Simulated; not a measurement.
# Fe(100) / 4 layers MgO / Fe(100) under bias, part 2 of 3

Aim: the current through Fe(100) / 4 layers MgO / Fe(100) against voltage, with the density solved under bias.

unnamed code; plane-wave DFT, PBE+D3(BJ), PAW files, collinear spin; relaxation of a short slab with its lowest layers held; PAW set soft_1 (the session's first sound run).

So far. Step 2 (Relaxing the junction's middle): The largest force component on a free atom ends at 0.019 eV/Å, under the tolerance of 0.03, after 16 steps.

### 3. The bias sweep

Bulk layers are now laid under and over the relaxed middle, so that the leads repeat exactly. The density is solved on a 7×7 mesh with one point along the slab's normal, since vacuum closes the cell; the transmission takes a finer 18×18 mesh, because tunnelling weighs small parts of the zone. The current is taken at 300 K, and the energy step of 0.036 eV resolves that Fermi function; the density is filled with the wider smearing of 0.1 eV, which the coarser mesh needs. The outer part of each lead acts as a reservoir.

e

This step: plane-wave DFT, PBE, PAW files, collinear spin; density and current solved under bias between two reservoirs (Landauer), middle relaxed in a short slab, bulk layers laid on; PAW set soft_1.

System of this step: Fe(100) / 4 layers MgO / Fe(100). The cell holds 39 atoms: 31 Fe, 4 O and 4 Mg. Its edges and angles: a = 2.866 Å, b = 2.866 Å, c = 66.005 Å, α = 90.0°, β = 90.0°, γ = 90.0°. It derives from MgO and Fe. Regions: left lead, 16 atoms (16 Fe); barrier, 8 atoms (4 O and 4 Mg); right lead, 15 atoms (15 Fe). Vacuum lies along c.

The input, input.yaml:

```yaml
crystal:
  lattice:
    - [2.8665, 0.0, 0.0]
    - [0.0, 2.8665, 0.0]
    - [0.0, 0.0, 66.0048463197]
  atoms:
    - { symbol: Fe, position: [0.5, 0.5, 0.1060528187], spin: 3.0 }
    - { symbol: Fe, position: [0.0, 0.0, 0.1277671333], spin: 3.0 }
    - { symbol: Fe, position: [0.5, 0.5, 0.149481448], spin: 3.0 }
    - { symbol: Fe, position: [0.0, 0.0, 0.1711957626], spin: 3.0 }
    - { symbol: Fe, position: [0.5, 0.5, 0.1929100772], spin: 3.0 }
    - { symbol: Fe, position: [0.0, 0.0, 0.2146243918], spin: 3.0 }
    - { symbol: Fe, position: [0.5, 0.5, 0.2363387065], spin: 3.0 }
    - { symbol: Fe, position: [0.0, 0.0, 0.2580530211], spin: 3.0 }
    - { symbol: Fe, position: [0.5, 0.5, 0.2797673357], spin: 3.0 }
    - { symbol: Fe, position: [0.0, 0.0, 0.3014816504], spin: 3.0 }
    - { symbol: Fe, position: [0.5, 0.5, 0.323195965], spin: 3.0 }
    - { symbol: Fe, position: [0.0, 0.0, 0.3449102796], spin: 3.0 }
    - { symbol: Fe, position: [0.5, 0.5, 0.3666245942], spin: 3.0 }
    - { symbol: Fe, position: [0.0, 0.0, 0.3883389089], spin: 3.0 }
    - { symbol: Fe, position: [0.5, 0.5, 0.410995432], spin: 3.0 }
    - { symbol: Fe, position: [0.0, 0.0, 0.4305837939], spin: 3.0 }
    - { symbol: O, position: [0.0, 0.0, 0.4626641505] }
    - { symbol: Mg, position: [0.5, 0.5, 0.4615180269] }
    - { symbol: O, position: [0.5, 0.5, 0.4948624875] }
    - { symbol: Mg, position: [0.0, 0.0, 0.495008449] }
    - { symbol: O, position: [0.0, 0.0, 0.5276870511] }
    - { symbol: Mg, position: [0.5, 0.5, 0.5274972723] }
    - { symbol: O, position: [0.5, 0.5, 0.5598837917] }
    - { symbol: Mg, position: [0.0, 0.0, 0.5609680392] }
    - { symbol: Fe, position: [0.5, 0.5, 0.5919447023], spin: 3.0 }
    - { symbol: Fe, position: [0.0, 0.0, 0.6116610911], spin: 3.0 }
    - { symbol: Fe, position: [0.5, 0.5, 0.6333754058], spin: 3.0 }
    - { symbol: Fe, position: [0.0, 0.0, 0.6550897204], spin: 3.0 }
    - { symbol: Fe, position: [0.5, 0.5, 0.676804035], spin: 3.0 }
    - { symbol: Fe, position: [0.0, 0.0, 0.6985183496], spin: 3.0 }
    - { symbol: Fe, position: [0.5, 0.5, 0.7202326643], spin: 3.0 }
    - { symbol: Fe, position: [0.0, 0.0, 0.7419469789], spin: 3.0 }
    - { symbol: Fe, position: [0.5, 0.5, 0.7636612935], spin: 3.0 }
    - { symbol: Fe, position: [0.0, 0.0, 0.7853756082], spin: 3.0 }
    - { symbol: Fe, position: [0.5, 0.5, 0.8070899228], spin: 3.0 }
    - { symbol: Fe, position: [0.0, 0.0, 0.8288042374], spin: 3.0 }
    - { symbol: Fe, position: [0.5, 0.5, 0.850518552], spin: 3.0 }
    - { symbol: Fe, position: [0.0, 0.0, 0.8722328667], spin: 3.0 }
    - { symbol: Fe, position: [0.5, 0.5, 0.8939471813], spin: 3.0 }
magnetization:
  spin_polarized: true
kpoints:
  mp_grid: { grid: [7, 7, 1] }
hamiltonian:
  xc: pbe
  pseudopotentials: { kind: paw, paw: { folder: soft_1 } }
scf:
  occupations: { method: fermi_dirac, width: 0.1 }
  max_iter: 80
output:
  current_voltage:
    leads: [[5, 7], [32, 34]]
    bias: [0.25, 0.5, 1.0]
    kmesh: [18, 18]
    de: 0.036
    electrode_ends: [15, 24]
  write_potential: true
  write_density: true
  volumetric_format: npy
  elf: true
```

The run is started by

```
> dft run input.yaml --threads 4 --pin off --max-ram 15360MiB --backend cpu --events-out ev --progress --plain --runs-dir out
```

Numbers of over 12 decimals in the logs are rounded to 6 here.

The program printed:

```text
[...]
Crystal: 39 atoms, lattice volume = 542.350 Å³
Basis set: ecut = 420 eV, 10601 PW (Γ)
Bands: 392, of which v1, the nominal top of the filled ones, is band 280 counted from 1 (279 counted from 0)
Symmetry: 8 space group operations
[...]
k-points: 10 of 49
[...]
Starting moments: Σ|m| = 93 μB on 31 of 39 sites
[...]
SCF iter   1: F=—  HF=-148871.489657 eV  |F-HF|=—  |Δ(HF+E_count)|=         —  Δρ=8.38e-2 (↑8.38e-2 ↓5.63e-2)  dr2=1.26e2  dr2_m=1.15e1  M=72.780 μB ∫|m|=73.982 μB  β_m=0.30  ethr=3.10e-3  ⟨swp⟩=7.0  Hψ=31578  notcnv=0  defer=466
[...]
SCF iter  16: F=-148866.657019 eV  HF=-148866.657019 eV  |F-HF|=1.19e-8  |Δ(HF+E_count)|=   7.64e-8  Δρ=1.01e-6 (↑1.01e-6 ↓8.79e-7)  dr2=1.80e-8  dr2_m=1.16e-9  M=73.009 μB ∫|m|=76.740 μB  ethr=1.21e-11  ⟨swp⟩=13.0  Hψ=48415  notcnv=0
SCF 1 converged in 16 iterations: F = -148866.657019 eV  dr2 = 1.80e-8
[...]
bias +0 V, iteration  1: dr2 2.78e-1 eV, mean Fermi level 12.7621 eV
bias +0 V, iteration  2: dr2 1.54e-1 eV, mean Fermi level 12.7644 eV
bias +0 V, iteration  3: dr2 3.66e-3 eV, mean Fermi level 12.7603 eV
bias +0 V, iteration  4: dr2 7.30e-4 eV, mean Fermi level 12.7654 eV
bias +0 V, iteration  5: dr2 2.23e-3 eV, mean Fermi level 12.7631 eV
bias +0 V, iteration  6: dr2 1.10e-3 eV, mean Fermi level 12.7636 eV
bias +0 V, iteration  7: dr2 1.04e-3 eV, mean Fermi level 12.7638 eV
bias +0 V, iteration  8: dr2 2.84e-4 eV, mean Fermi level 12.7643 eV
bias +0 V, iteration  9: dr2 1.39e-4 eV, mean Fermi level 12.7640 eV
bias +0 V, iteration 10: dr2 1.18e-4 eV, mean Fermi level 12.7643 eV
bias +0 V, iteration 11: dr2 1.00e-4 eV, mean Fermi level 12.7643 eV
bias +0 V, iteration 12: dr2 7.33e-5 eV, mean Fermi level 12.7645 eV
bias +0 V, iteration 13: dr2 6.22e-6 eV, mean Fermi level 12.7641 eV
bias +0 V, iteration 14: dr2 2.18e-6 eV, mean Fermi level 12.7643 eV
bias +0 V, iteration 15: dr2 5.08e-6 eV, mean Fermi level 12.7643 eV
bias +0 V, iteration 16: dr2 8.10e-7 eV, mean Fermi level 12.7643 eV
bias +0 V, iteration 17: dr2 7.40e-7 eV, mean Fermi level 12.7643 eV
bias +0 V, iteration 18: dr2 1.95e-7 eV, mean Fermi level 12.7643 eV
bias +0 V, iteration 19: dr2 7.35e-8 eV, mean Fermi level 12.7643 eV
bias +0.25 V, iteration  1: dr2 4.06e2 eV, mean Fermi level 12.7661 eV
bias +0.25 V, iteration  2: dr2 7.76e1 eV, mean Fermi level 12.7570 eV
bias +0.25 V, iteration  3: dr2 7.45e-1 eV, mean Fermi level 12.7597 eV
bias +0.25 V, iteration  4: dr2 1.18e0 eV, mean Fermi level 12.7662 eV
bias +0.25 V, iteration  5: dr2 6.29e-1 eV, mean Fermi level 12.7529 eV
bias +0.25 V, iteration  6: dr2 3.39e-1 eV, mean Fermi level 12.7647 eV
bias +0.25 V, iteration  7: dr2 2.14e-1 eV, mean Fermi level 12.7552 eV
bias +0.25 V, iteration  8: dr2 1.67e-1 eV, mean Fermi level 12.7618 eV
bias +0.25 V, iteration  9: dr2 1.16e-2 eV, mean Fermi level 12.7608 eV
bias +0.25 V, iteration 10: dr2 5.65e-3 eV, mean Fermi level 12.7614 eV
bias +0.25 V, iteration 11: dr2 1.00e-3 eV, mean Fermi level 12.7615 eV
bias +0.25 V, iteration 12: dr2 1.41e-3 eV, mean Fermi level 12.7622 eV
bias +0.25 V, iteration 13: dr2 2.89e-3 eV, mean Fermi level 12.7613 eV
bias +0.25 V, iteration 14: dr2 3.28e-4 eV, mean Fermi level 12.7619 eV
bias +0.25 V, iteration 15: dr2 2.68e-4 eV, mean Fermi level 12.7614 eV
bias +0.25 V, iteration 16: dr2 1.96e-4 eV, mean Fermi level 12.7617 eV
bias +0.25 V, iteration 17: dr2 8.91e-5 eV, mean Fermi level 12.7615 eV
bias +0.25 V, iteration 18: dr2 2.41e-5 eV, mean Fermi level 12.7615 eV
bias +0.25 V, iteration 19: dr2 5.41e-5 eV, mean Fermi level 12.7615 eV
bias +0.25 V, iteration 20: dr2 1.27e-5 eV, mean Fermi level 12.7615 eV
bias +0.25 V, iteration 21: dr2 1.03e-6 eV, mean Fermi level 12.7615 eV
[...]
bias +0.5 V, iteration  4: dr2 3.35e-7 eV, mean Fermi level 12.7588 eV
bias +0.5 V, iteration  5: dr2 2.15e-7 eV, mean Fermi level 12.7588 eV
bias +0.5 V, iteration  6: dr2 2.69e-7 eV, mean Fermi level 12.7588 eV
bias +0.5 V, iteration  7: dr2 2.99e-8 eV, mean Fermi level 12.7588 eV
bias +1 V, iteration  1: dr2 2.08e-5 eV, mean Fermi level 12.7533 eV
bias +1 V, iteration  2: dr2 3.55e-6 eV, mean Fermi level 12.7532 eV
bias +1 V, iteration  3: dr2 4.95e-6 eV, mean Fermi level 12.7532 eV
bias +1 V, iteration  4: dr2 3.73e-7 eV, mean Fermi level 12.7532 eV
bias +1 V, iteration  5: dr2 2.26e-7 eV, mean Fermi level 12.7532 eV
bias +1 V, iteration  6: dr2 4.46e-7 eV, mean Fermi level 12.7531 eV
bias +1 V, iteration  7: dr2 2.59e-7 eV, mean Fermi level 12.7531 eV
bias +1 V, iteration  8: dr2 3.98e-8 eV, mean Fermi level 12.7531 eV
transmission: 484 of 4840 steps passed
transmission: 968 of 4840 steps passed
[...]
transmission: 5280 of 5280 steps passed
[...]
SCF converged after 16 iterations
Magnetization: 73.0086 μB (316.5043 up, 243.4957 down)
Absolute magnetization: 76.7424 μB (∫|ρ↑−ρ↓|, with the PAW one-centre terms)
[...]
Per-site moments (μB) at R_I (Å): [(2.983769, 1.024016), (2.415277, 1.024016), (2.413588, 1.024016), (2.291977, 1.024016), (2.298306, 1.024016), (2.274158, 1.024016), (2.281430, 1.024016), (2.267352, 1.024016), (2.278099, 1.024016), (2.270007, 1.024016), (2.288158, 1.024016), (2.283849, 1.024016), (2.311048, 1.024016), (2.455729, 1.024016), (2.381877, 0.991723), (2.577491, 0.873452), (0.033273, 0.836687), (-0.0041858 [...]
Free energy (F): -148866.657019 eV
[...]
Internal energy: -148865.544937 eV  (E = F + TS)
E sigma→0 (E₀):  -148866.100978 eV
Entropy (-TS):   -1.112083 eV (-28.515 meV/atom)
Fermi energy:    12.758504 eV
[...]
--- Band table (eV; the first three rows and the last of 20) ---
  k-point 0 ↑: bands = [... 276 lower, 11.6407, 11.6434, 11.6583, 11.6583, 11.6755, 11.6838, 11.6859, 11.7123, ... 108 higher]
  k-point 1 ↑: bands = [... 276 lower, 11.5232, 11.5260, 11.5759, 11.6212, 11.6601, 11.6724, 11.6789, 11.7102, ... 108 higher]
  k-point 2 ↑: bands = [... 276 lower, 11.5528, 11.5534, 11.5557, 11.6050, 11.6121, 11.6139, 11.6151, 11.6580, ... 108 higher]
  k-point 9 ↓: bands = [... 276 lower, 14.6567, 14.6791, 14.6910, 14.6920, 14.7090, 14.7120, 14.7165, 14.7223, ... 108 higher]
--- Current–voltage curve ---
  leads      : [5, 7] from 7.00 to 25.63 and [32, 34] from 40.37 to 59.00 Å, reservoirs outside 18.86 and 47.15
  electrodes : end at 28.42 and 39.07 Å
  density    : 417 bands, filled at a thermal energy of 1.000e-1 eV; current at 300 K
  bias (V)   current (A)   every other point   every other energy   edges, levels   drop (V)   electrons moved   misfit (meV)   iterations
        +0      0.0000e0            0.0000e0             0.0000e0        0.0000e0     +0.000            0.00e0           45.7   19
     +0.25     2.4943e-8           2.5174e-8            2.5020e-8       2.1745e-9     +0.250           1.94e-3           45.9   25
      +0.5     4.7400e-8           4.8323e-8            4.7956e-8       2.0334e-9     +0.500           3.88e-3           46.0   7
        +1     7.8319e-8           7.9012e-8            7.8342e-8       3.9208e-9     +0.999           7.76e-3           45.9   8
  At 0 V the conductance is 1.2657e-7 S, 1.5404e12 S/m².
```

Run time: 1.6 h. Hardware: 4 threads of Arm Neoverse V1, shared host; peak memory 7.7 GiB; 5.8 h of CPU time.

This step gave:

```
free energy                               : -148866.6570 eV
energy at zero smearing                   : -148866.1010 eV
Fermi energy                              : 12.76 eV
total moment                              : 73.01 μB
absolute magnetization                    : 76.74 μB
conductance at 0 V                        : 1.54e12 S/m²
conductance at 0 V per cell               : 0.001634 G₀
current at 0.25 V                         : 2.49e-8 A
voltage drop at 0.25 V                    : 0.2498 V
current at 0.5 V                          : 4.74e-8 A
voltage drop at 0.5 V                     : 0.4996 V
current at 1 V                            : 7.83e-8 A
voltage drop at 1 V                       : 0.9992 V
cell area                                 : 8.217 Å²
I/V at the lowest positive bias, per cell : 0.001288 G₀
```

Cell area 8.217 Å². The current through one cell by bias:

| bias (V) | I (nA) | current ampere up (nA) | current_ampere down (nA) |
| --- | --- | --- | --- |
| 0.000 | 0 | 0 | 0 |
| 0.250 | 24.9 | 24.8 | 0.148 |
| 0.500 | 47.4 | 47.0 | 0.367 |
| 1.000 | 78.3 | 77.7 | 0.649 |

Curves for up to five of the biases; the window between the two Fermi levels is ±V/2. The transmission per spin, zone mean, spin up by energy, zero at the mean Fermi level; read off at these points:

| energy (eV) | 0 V | 0.25 V | 0.5 V | 1 V |
| --- | --- | --- | --- | --- |
| -0.792 | - | - | - | 6.6e-5 |
| -0.720 | - | - | - | 1.0e-4 |
| -0.648 | - | - | - | 9.5e-5 |
| -0.612 | - | - | - | 8.6e-4 |
| -0.540 | - | - | 7.1e-4 | 6.7e-4 |
| -0.468 | - | - | 8.8e-4 | 6.0e-4 |
| -0.396 | - | 0.00128 | 0.00109 | 6.6e-4 |
| -0.360 | - | 0.00140 | 0.00119 | 7.9e-4 |
| -0.288 | 0.00178 | 0.00165 | 0.00142 | 9.0e-4 |
| -0.216 | 0.00200 | 0.00193 | 0.00172 | 0.00110 |
| -0.144 | 0.00221 | 0.00220 | 0.00206 | 0.00138 |
| -0.108 | 0.00229 | 0.00233 | 0.00264 | 0.00152 |
| -0.036 | 0.00245 | 0.00255 | 0.00239 | 0.00178 |
| 0.000 | 0.00252 | 0.00238 | 0.00213 | 0.00197 |
| 0.036 | 0.00258 | 0.00273 | 0.00262 | 0.00212 |
| 0.072 | 0.00259 | 0.00242 | 0.00275 | 0.00231 |
| 0.108 | 0.00244 | 0.00283 | 0.00287 | 0.00248 |
| 0.144 | 0.00192 | 0.00281 | 0.00299 | 0.00263 |
| 0.180 | 0.00399 | 0.00285 | 0.00301 | 0.00281 |
| 0.216 | 0.00340 | 0.00279 | 0.00307 | 0.00295 |
| 0.288 | 0.00352 | 0.00310 | 0.00314 | 0.00313 |
| 0.360 | - | 0.00349 | 0.00283 | 0.00330 |
| 0.396 | - | 0.00387 | 0.00221 | 0.00337 |
| 0.468 | - | - | 0.00401 | 0.00345 |
| 0.540 | - | - | 0.00409 | 0.00348 |
| 0.612 | - | - | - | 0.00303 |
| 0.648 | - | - | - | 0.00234 |
| 0.720 | - | - | - | 0.00421 |
| 0.792 | - | - | - | 0.00430 |

Curves for up to five of the biases; the window between the two Fermi levels is ±V/2. Table of transmission per spin, zone mean, spin down by energy, zero at the mean Fermi level; read off at these points:

| energy (eV) | 0 V | 0.25 V | 0.5 V | 1 V |
| --- | --- | --- | --- | --- |
| -0.792 | - | - | - | 2.7e-5 |
| -0.720 | - | - | - | 2.8e-5 |
| -0.648 | - | - | - | 2.5e-5 |
| -0.612 | - | - | - | 2.0e-5 |
| -0.540 | - | - | 1.2e-4 | 7.8e-5 |
| -0.468 | - | - | 1.3e-4 | 1.6e-4 |
| -0.396 | - | 5.2e-5 | 6.3e-5 | 1.1e-5 |
| -0.360 | - | 4.6e-5 | 4.6e-5 | 1.0e-5 |
| -0.288 | 3.6e-5 | 3.7e-5 | 8.0e-5 | 1.9e-5 |
| -0.216 | 3.2e-5 | 2.7e-5 | 1.4e-4 | 1.2e-5 |
| -0.144 | 2.6e-5 | 5.2e-5 | 1.2e-5 | 7.0e-6 |
| -0.108 | 2.3e-5 | 3.9e-5 | 7.7e-6 | 5.4e-6 |
| -0.036 | 2.5e-4 | 2.7e-5 | 5.2e-6 | 4.2e-6 |
| 0.000 | 7.0e-4 | 7.4e-6 | 6.4e-6 | 4.8e-6 |
| 0.036 | 0.00229 | 6.3e-6 | 3.7e-6 | 4.4e-6 |
| 0.108 | 7.3e-6 | 6.3e-6 | 3.3e-6 | 5.7e-6 |
| 0.144 | 3.3e-6 | 4.9e-6 | 2.5e-6 | 6.2e-6 |
| 0.216 | 2.2e-6 | 2.4e-6 | 5.7e-6 | 5.3e-6 |
| 0.288 | 1.4e-6 | 7.6e-7 | 2.4e-6 | 5.5e-6 |
| 0.360 | - | 6.8e-7 | 3.2e-6 | 6.2e-6 |
| 0.396 | - | 7.0e-7 | 7.3e-7 | 5.8e-6 |
| 0.468 | - | - | 7.7e-7 | 1.6e-5 |
| 0.540 | - | - | 9.5e-7 | 3.8e-5 |
| 0.612 | - | - | - | 4.0e-6 |
| 0.648 | - | - | - | 1.6e-6 |
| 0.720 | - | - | - | 1.6e-6 |
| 0.792 | - | - | - | 2.3e-6 |

Table of open channels of the leads at 0 V, zone mean by energy, zero at the Fermi level:

| energy (eV) | channels left up | channels_left down | channels right up | channels_right down |
| --- | --- | --- | --- | --- |
| -0.288 | 2.19 | 1.19 | 2.19 | 1.23 |
| -0.252 | 2.20 | 1.13 | 2.20 | 1.14 |
| -0.216 | 2.17 | 1.10 | 2.17 | 1.10 |
| -0.180 | 2.20 | 1.04 | 2.20 | 1.06 |
| -0.144 | 2.18 | 1.03 | 2.18 | 1.03 |
| -0.108 | 2.10 | 0.994 | 2.10 | 0.981 |
| -0.072 | 2.07 | 0.969 | 2.04 | 0.969 |
| -0.036 | 2.07 | 0.870 | 2.04 | 0.870 |
| 0.000 | 1.93 | 0.883 | 1.93 | 0.870 |
| 0.036 | 1.91 | 0.870 | 1.91 | 0.870 |
| 0.072 | 1.76 | 0.815 | 1.76 | 0.815 |
| 0.108 | 1.54 | 0.796 | 1.54 | 0.821 |
| 0.144 | 1.44 | 0.821 | 1.44 | 0.821 |
| 0.180 | 1.23 | 0.883 | 1.23 | 0.883 |
| 0.216 | 1.21 | 0.907 | 1.21 | 0.907 |
| 0.252 | 1.13 | 0.858 | 1.16 | 0.858 |
| 0.288 | 1.10 | 0.895 | 1.10 | 0.895 |

Table of Hartree potential energy less that at 0 V, planar mean by z:

| z (Å) | 0.25 V (eV) | 0.5 V (eV) | 1 V (eV) |
| --- | --- | --- | --- |
| 0 | -0.0027 | -0.0057 | -0.0109 |
| 2 | 0.0450 | 0.0899 | 0.180 |
| 4 | 0.0920 | 0.184 | 0.368 |
| 6 | 0.123 | 0.246 | 0.493 |
| 8 | 0.122 | 0.244 | 0.489 |
| 10 | 0.122 | 0.245 | 0.489 |
| 12 | 0.122 | 0.244 | 0.489 |
| 14 | 0.122 | 0.244 | 0.489 |
| 16 | 0.122 | 0.244 | 0.488 |
| 18 | 0.122 | 0.244 | 0.487 |
| 20 | 0.122 | 0.244 | 0.488 |
| 22 | 0.122 | 0.245 | 0.489 |
| 24 | 0.122 | 0.245 | 0.489 |
| 26 | 0.122 | 0.244 | 0.488 |
| 28 | 0.123 | 0.247 | 0.493 |
| 30 | 0.0999 | 0.200 | 0.399 |
| 32 | 0.0459 | 0.0918 | 0.183 |
| 34 | -0.0132 | -0.0265 | -0.0536 |
| 36 | -0.0705 | -0.141 | -0.283 |
| 38 | -0.117 | -0.234 | -0.468 |
| 40 | -0.128 | -0.257 | -0.514 |
| 42 | -0.128 | -0.255 | -0.511 |
| 44 | -0.128 | -0.255 | -0.511 |
| 46 | -0.128 | -0.256 | -0.511 |
| 48 | -0.128 | -0.256 | -0.511 |
| 50 | -0.128 | -0.255 | -0.511 |
| 52 | -0.128 | -0.255 | -0.511 |
| 54 | -0.128 | -0.256 | -0.511 |
| 56 | -0.128 | -0.256 | -0.511 |
| 58 | -0.128 | -0.256 | -0.511 |
| 60 | -0.129 | -0.257 | -0.515 |
| 62 | -0.0978 | -0.196 | -0.390 |
| 64 | -0.0506 | -0.102 | -0.202 |

Spin density in the ca plane at fractional y = 0.500, with atoms of Fe and Mg and O within 0.2 Å of it.

Ten even steps from '0' (0.0 e/Å³) to '9' (4.5 e/Å³), each cell a mean:
```
00000000000000000000000000000000000000000000
00000000000000000000000000000000000000000000
00000000000000000000000024200000331000003300
00000000000000000000000059610002782000027720
00000000000000000000000037400001561000015510
00000000000000000000000011100000110000001100
00000000000000000000000000000000000000000000
00000000000000000000000000000000000000000000
```
Columns run along c (16.0 Å, from fractional 0.46 to 0.70 of the cell), rows up along a (2.9 Å). Atoms in or near the plane, at fractional coordinates: Mg at (0.46, 0.50), O at (0.49, 0.50), Mg at (0.53, 0.50), O at (0.56, 0.50), Fe at (0.59, 0.50), Fe at (0.63, 0.50), Fe at (0.68, 0.50).

ELF in the ca plane at fractional y = 0.500, with atoms of Fe and Mg and O within 0.2 Å of it. It is the smooth field of the valence electrons, not physical close to the nuclei.

Values, 5 rows by 16 columns, each cell a mean:
```
0.24 0.35 0.25 0.26 0.34 0.23 0.29 0.35 0.11 0.06 0.16 0.44 0.14 0.06 0.08 0.40
0.36 0.29 0.33 0.32 0.30 0.36 0.30 0.42 0.16 0.21 0.43 0.78 0.37 0.24 0.23 0.77
0.55 0.23 0.50 0.46 0.24 0.55 0.41 0.42 0.20 0.22 0.50 0.61 0.43 0.24 0.32 0.63
0.25 0.33 0.25 0.25 0.33 0.25 0.25 0.41 0.12 0.13 0.36 0.77 0.30 0.15 0.16 0.75
0.30 0.34 0.30 0.32 0.33 0.28 0.35 0.32 0.12 0.08 0.09 0.23 0.08 0.08 0.07 0.20
```
Columns run along c (16.0 Å, from fractional 0.32 to 0.57 of the cell), rows up along a (2.9 Å). Atoms in or near the plane, at fractional coordinates: Fe at (0.37, 0.50), Fe at (0.41, 0.50), Mg at (0.46, 0.50), O at (0.49, 0.50), Mg at (0.53, 0.50), O at (0.56, 0.50).

Electrostatic potential energy in the ca plane at fractional y = 0.500, with atoms of Fe and Mg and O within 0.2 Å of it. With pseudopotentials it is smooth inside the atoms' cores, unlike the true potential.

Values in eV, 5 rows by 16 columns, each cell a mean:
```
 14  10  11  14   9  11  14  11   9  13  12  12   8  12  12  13
 13 -19 -14  13 -23  -9  14  -7 -21   7  -9   5 -29   7 -12   6
 12 -31 -25  11 -36 -19  14 -18 -35   1 -25  -1 -46   1 -28  -1
 14  -8  -4  14 -11  -1  14   1  -8  11   2   9 -13  10   1  10
 14  13  14  14  13  13  14  12  11  13  12  12  11  13  12  13
```
Columns run along c (16.0 Å, from fractional 0.34 to 0.58 of the cell; values clipped at the 3rd and 97th percentile), rows up along a (2.9 Å). Atoms in or near the plane, at fractional coordinates: Fe at (0.37, 0.50), Fe at (0.41, 0.50), Mg at (0.46, 0.50), O at (0.49, 0.50), Mg at (0.53, 0.50), O at (0.56, 0.50).

The biased cycles converged, and the potential of a lead differs from one period to the next by at most 46 meV, within some hundredths of an eV as wanted.

By hand: at 1 V the transmission averages 0.00101 per spin between −V/2 and V/2, so I ≈ G0 T V = 7.748×10⁻⁵ S × 0.00101 × 1 V = 7.8e-8 A, against 7.8e-8 A from the program's sum.

### 4. Slope of the curve

e

This step: plane-wave DFT, PBE, PAW files, collinear spin; density and current solved under bias between two reservoirs (Landauer), differences of the sweep; PAW set soft_1.

The dI/dV by differences by bias:

| bias (V) | dI/dV by differences (G0 a cell) |
| --- | --- |
| 0.125 | 0.00129 |
| 0.375 | 0.00116 |
| 0.750 | 8.0e-4 |

(Continued in part 3 of 3.)

[Logs are printed without paths, hosts, clocks, repeated set-up lines and the standing remarks that a program may print on its own settings, such as how far it seeks lower states.]

[Hosts, paths, dates, database ids (printed as entryN), source tags and the programs' standing remarks are cut or masked in the printed files.]
